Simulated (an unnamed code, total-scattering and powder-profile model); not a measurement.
**A powder scan of Li2As2Ru**

Simulated profile: kinematic lines, pseudo-Voigt shape with a Gaussian part from the instrument and a Lorentzian part 0.9λ/(D cos θ) + 4ε tan θ from the sample; no absorption or asymmetry.

Set-up: Co Kα1+Kα2 X-rays, λ = 1.789 Å (Kα1); 10° to 90° in steps of 0.01°; instrument width H² = U tan²θ + V tan θ + W with U = 0.00378, V = -0.00247, W = 0.00734 deg²; strongest peak 30000 counts, Poisson noise, background 2 % of it at low angle. The phase is pure Li2As2Ru. The structure is made up (other elements in a known structure type) and was relaxed with DFT (PBE) in that symmetry; it need not be stable. Peaks picked from the smoothed scan:

```csv
2θ (°),height,FWHM (°)
17.338,100.0,0.285
30.029,1.4,0.306
34.889,77.6,0.326
46.839,55.5,0.364
53.323,35.2,0.391
56.502,19.1,0.393
62.811,17.1,0.438
65.312,9.2,0.433
73.646,10.8,0.502
81.965,6.1,0.540
86.875,5.4,0.548
89.127,6.2,0.555
```

Picked widths are read at half the prominence, so those of peaks with close neighbours or at the end of the range are artefacts. Each line has a Kα2 partner, which isn't picked apart here.

Q: What cell do the peaks give, and how far can it be trusted?

On hexagonal axes (1/d² = 4(h² + hk + k²)/(3a²) + l²/c²) the peaks free of neighbours at other d are 17.338° = 001, 34.889° = 011, 46.839° = 012, 53.323° = 110, 56.502° = 111, 62.811° = 103, 65.312° = 201, 73.646° = 202, 81.965° = 104, 86.875° = 023, 89.127° = 121. Least squares on the picked positions gives a = 3.9871 Å, c = 5.9373 Å, r.m.s. 0.0105° in 2θ. The other picked peaks are weak, overlap or lie at the end of the range, and are left out of the fit. Where Kα1 and Kα2 aren't resolved the maximum lies above the Kα1 position, which biases the cell low.

The simulation used a = 3.9886 Å, c = 5.9387 Å in P-3m1, with crystallites of 40 nm and microstrain 0.0005; 14 lines above 0.2 % of the strongest lie in the range and 12 maxima were picked. The fitted edges miss the true ones by up to 0.0016 Å.

In the true structure no condition holds for general hkl: the lattice is primitive. The space group sets no further condition on zones or rows. Absences alone leave P3, P-3, P312, P321, P3m1, P31m, P-31m, P-3m1, P6, P-6, P6/m, P622, P6mm, P-6m2, P-62m and P6/mmm; intensities must choose among them.

Measured cost: 14 s on 4 threads of Arm Neoverse V2, shared host (unnamed code, cell relaxation, PBE, Li2As2Ru, 5 atoms, k-mesh 9×9×5, cutoff 420 eV).

[Logs are printed without paths, hosts, clocks, repeated set-up lines and the standing remarks that a program may print on its own settings, such as how far it seeks lower states.]

[A formula made up here can match a known compound.]
